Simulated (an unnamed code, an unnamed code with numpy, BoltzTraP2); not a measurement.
# Strain and the band edges of NaBeF3 (invented, perovskite type), part 2 of 2

What does a small strain do to the gap and valleys of NaBeF3 (invented, perovskite type)? The cell was relaxed beforehand at this level; its volume lies 0.7 % over that of the starting entry.

unnamed code; DFT PBE, scalar-relativistic, plane waves, PAW.

So far. Step 6 (Strained cell: along z, +0.5 %): At this level the gap is 7.43 eV on the k-mesh of the self-consistent run, which can miss the band edges. Step 7 (Strained cell: along z, -0.5 %): The run ends at a pressure of 0.53 GPa.

### Step 8. Strained cell: shear along [111], +0.5 %

A shear along [111] gives the trigonal potential and C44.

The cell differs from the one that the last finished run ended in (c 3.551 → 3.569 Å, α 90.0 → 89.4°, β 90.0 → 89.4°, γ 90.0 → 89.4°).

Input file input.yaml:

```yaml
crystal:
  lattice:
    - [3.5686473558, 0.0178432368, 0.0178432368]
    - [0.0178432368, 3.5686473558, 0.0178432368]
    - [0.0178432368, 0.0178432368, 3.5686473558]
  atoms:
    - { symbol: Na, position: [0.0, 0.0, 0.0] }
    - { symbol: Be, position: [0.5, 0.5, 0.5] }
    - { symbol: F, position: [0.5, 0.5, 0.0] }
    - { symbol: F, position: [0.5, 0.0, 0.5] }
    - { symbol: F, position: [0.0, 0.5, 0.5] }
kpoints:
  mp_grid: { grid: [6, 6, 6] }
hamiltonian:
  xc: pbe
scf:
  occupations: { method: gaussian, width: 0.01 }
  n_extra_bands: 9
output:
  forces: true
  stress: true
  eigenvalues: true
  eigenstates: { kpoints: [[0.0, 0.0, 0.0], [0.5, 0.5, 0.5]] }
  write_potential: true
  volumetric_format: npy
```

Run with:

```sh
$ dft run input.yaml --threads 4 --pin off --max-ram 9216MiB --backend cpu --events-out ev --progress --plain --runs-dir out
```

Numbers of over 12 decimals in the logs are rounded to 6 here.

The program printed:

```text
[...]
Crystal: 5 atoms, lattice volume = 45.444 Å³
Basis set: ecut = 420 eV, 901 PW (Γ), exchange–correlation on 48×48×48 points (8 copies of the dense FFT grid, shifted against one another)
Bands: 25, of which v1, the nominal top of the filled ones, is band 16 counted from 1 (15 counted from 0)
Symmetry: 12 space group operations
[...]
k-points: 32 of 216
[...]
k-point 0: bands = [... 12 lower, 2.0596, 2.2697, 2.3548, 2.3548, 10.4474, 15.0297, 18.1058, 18.1058, ... 5 higher]
  k-point 1: bands = [... 12 lower, 1.9648, 1.9882, 2.2255, 2.3032, 10.9928, 15.2957, 17.4995, 18.5307, ... 5 higher]
  k-point 2: bands = [... 12 lower, 1.6460, 1.7696, 2.1548, 2.2560, 12.3494, 15.5342, 16.7169, 19.3083, ... 5 higher]
  k-point 31: bands = [... 12 lower, 1.8006, 2.9674, 2.9781, 2.9781, 14.5929, 14.5929, 14.7533, 15.2678, ... 5 higher]
[key lines of the parts left out:]
SCF converged after 6 iterations
Free energy (F): -4010.281590 eV
Fermi energy:    6.712802 eV
P = ⅓ Tr σ = 0.0305 GPa (0.305 kbar)
```

It took 0.32 s on 4 threads of AMD EPYC 9R45 (Zen 5), shared host; peak memory 0.37 GiB.

From the run's Fermi level; bands 1 to 16 are filled. Levels at the listed points:

```tsv
k1	k2	k3	band 14 (eV)	band 15 (eV)	band 16 (eV)	band 17 (eV)	band 18 (eV)	band 19 (eV)
0	0	0	-4.443	-4.358	-4.358	3.735	8.317	11.39
0.5	0.5	0.5	-3.745	-3.735	-3.735	7.88	7.88	8.04
```

The run ends at a pressure of 0.03 GPa.

### Step 9. Strained cell: shear along [111], -0.5 %

The opposite sign, so that central differences cancel the even orders.

The cell differs from the one that the last finished run ended in (α 89.4 → 90.6°, β 89.4 → 90.6°, γ 89.4 → 90.6°).

Edit input.yaml of step 8 so:

```diff
@@ -2,5 +2,5 @@
   lattice:
-    - [3.5686473558, 0.0178432368, 0.0178432368]
-    - [0.0178432368, 3.5686473558, 0.0178432368]
-    - [0.0178432368, 0.0178432368, 3.5686473558]
+    - [3.5686473558, -0.0178432368, -0.0178432368]
+    - [-0.0178432368, 3.5686473558, -0.0178432368]
+    - [-0.0178432368, -0.0178432368, 3.5686473558]
   atoms:
```

The program printed:

```text
[...]
Crystal: 5 atoms, lattice volume = 45.444 Å³
Basis set: ecut = 420 eV, 895 PW (Γ), exchange–correlation on 48×48×48 points (8 copies of the dense FFT grid, shifted against one another)
Bands: 25, of which v1, the nominal top of the filled ones, is band 16 counted from 1 (15 counted from 0)
Symmetry: 12 space group operations
[...]
k-points: 32 of 216
[...]
k-point 0: bands = [... 12 lower, 2.0294, 2.3055, 2.3055, 2.3737, 10.4475, 15.0296, 18.1056, 18.1056, ... 5 higher]
  k-point 1: bands = [... 12 lower, 1.9528, 1.9965, 2.2265, 2.3019, 10.9928, 15.2956, 17.4994, 18.5308, ... 5 higher]
  k-point 2: bands = [... 12 lower, 1.6395, 1.7697, 2.1554, 2.2555, 12.3494, 15.5341, 16.7169, 19.3052, ... 5 higher]
  k-point 31: bands = [... 12 lower, 1.8006, 2.9718, 2.9718, 2.9802, 14.5344, 14.7030, 14.7030, 15.2664, ... 5 higher]
[key lines of the parts left out:]
SCF converged after 7 iterations
Free energy (F): -4010.281621 eV
Fermi energy:    6.713813 eV
P = ⅓ Tr σ = 0.0318 GPa (0.318 kbar)
```

Run time: 0.34 s. Hardware: 4 threads; peak memory 0.38 GiB; 0.91 s of CPU time.

From the run's Fermi level; bands 1 to 16 are filled. Levels at the listed points:

```tsv
k1	k2	k3	band 14 (eV)	band 15 (eV)	band 16 (eV)	band 17 (eV)	band 18 (eV)	band 19 (eV)
0	0	0	-4.408	-4.408	-4.34	3.734	8.316	11.39
0.5	0.5	0.5	-3.742	-3.742	-3.734	7.821	7.989	7.989
```

The run ends at a pressure of 0.03 GPa.

### Step 10. Deformation potentials

Levels of different cells share no zero. Differences between bands need none; single edges are taken against the potential at the nuclei and a deep semicore band.

This step: DFT PBE, scalar-relativistic, plane waves, PAW (unnamed code with numpy post-processing).

This step gave:

```yaml
bulk_modulus: 101.7 GPa
conduction_volume_potential: -6.776 eV, from the deepest semicore band
valence_volume_potential: 0.868 eV, from the deepest semicore band
c11: 130 GPa
c12: 87.4 GPa
c44: 87.7 GPa
effective_acoustic_potentials: 6.78 eV, electrons, as the scattering model takes them: the volume part, with a shear part where a uniaxial potential or b and d were obtained; below cubic symmetry the r.m.s. over the strain directions that were run, each counted once
volume_deformation_potential_of_the_gap: -7.643 eV, dE_gap/dlnV
pressure_coefficient_of_the_gap: 75.2 meV/GPa
```

Central differences at +-0.005; hydro per unit volume strain; trig: xy = yz = xz; mean over a degenerate set; potential at the nuclei: smooth potential under a Gaussian of 0.2 Å, mean over atoms; neither reference gives absolute potentials. Deformation, by row:

```tsv
strain	band	point	kx (Å⁻¹)	ky (Å⁻¹)	kz (Å⁻¹)	dE/d(strain), from the electrostatic potential at the nuclei (eV)	the same from the deepest semicore band (eV)	lowest branch less the mean (eV)	highest branch less the mean (eV)
hydro	conduction	Γ	0	0	0	-7.395	-6.776	-	-
hydro	valence	R	-0.88	-0.88	-0.88	0.248	0.868	0	0
zz	conduction	Γ	0	0	0	-7.387	-6.753	-	-
zz	valence	R	-0.88	-0.88	-0.88	0.261	0.895	-0.546	1.092
trig	conduction	Γ	0	0	0	-0.006	-0.054	-	-
trig	valence	R	-0.88	-0.88	-0.88	-0.006	-0.054	-1.271	0.636
```

One per cent more volume, by uniform scaling, moves the gap of 7.48 eV by -76 meV.

### Step 11. What came out

- bulk modulus: 101.7 GPa
- conduction volume potential: -6.776 eV, from the deepest semicore band
- valence volume potential: 0.868 eV, from the deepest semicore band
- C11: 130 GPa
- C12: 87.4 GPa
- C44: 87.7 GPa
- effective acoustic potentials: 6.78 eV, electrons, as the scattering model takes them: the volume part, with a shear part where a uniaxial potential or b and d were obtained; below cubic symmetry the r.m.s. over the strain directions that were run, each counted once
- volume deformation potential of the gap: -7.643 eV, dE_gap/dlnV
- pressure coefficient of the gap: 75.2 meV/GPa

What this shows: The gap changes by -7.64 eV per unit of uniform volume strain, and by 75 meV per GPa of hydrostatic pressure. Uniform shrinking of the cell opens the gap. Differences between bands need no reference. Shifts of a single edge depend on the reference, and neither one used here is absolute. The structure was built on a prototype and is not known to exist; its stability against other structures was not tested. A zone-centre mode is imaginary: this structure is unstable and would distort. Without spin–orbit coupling the valence top is threefold; the coupling would split off one band and change the heavy-hole masses.

[Launcher and loader lines and one remark on files are left out of these logs.]

[Logs are printed without paths, hosts, clocks, repeated set-up lines and the standing remarks that a program may print on its own settings, such as how far it seeks lower states.]

[Hosts, paths, dates, database ids (printed as entryN), source tags and the programs' standing remarks are cut or masked in the printed files.]
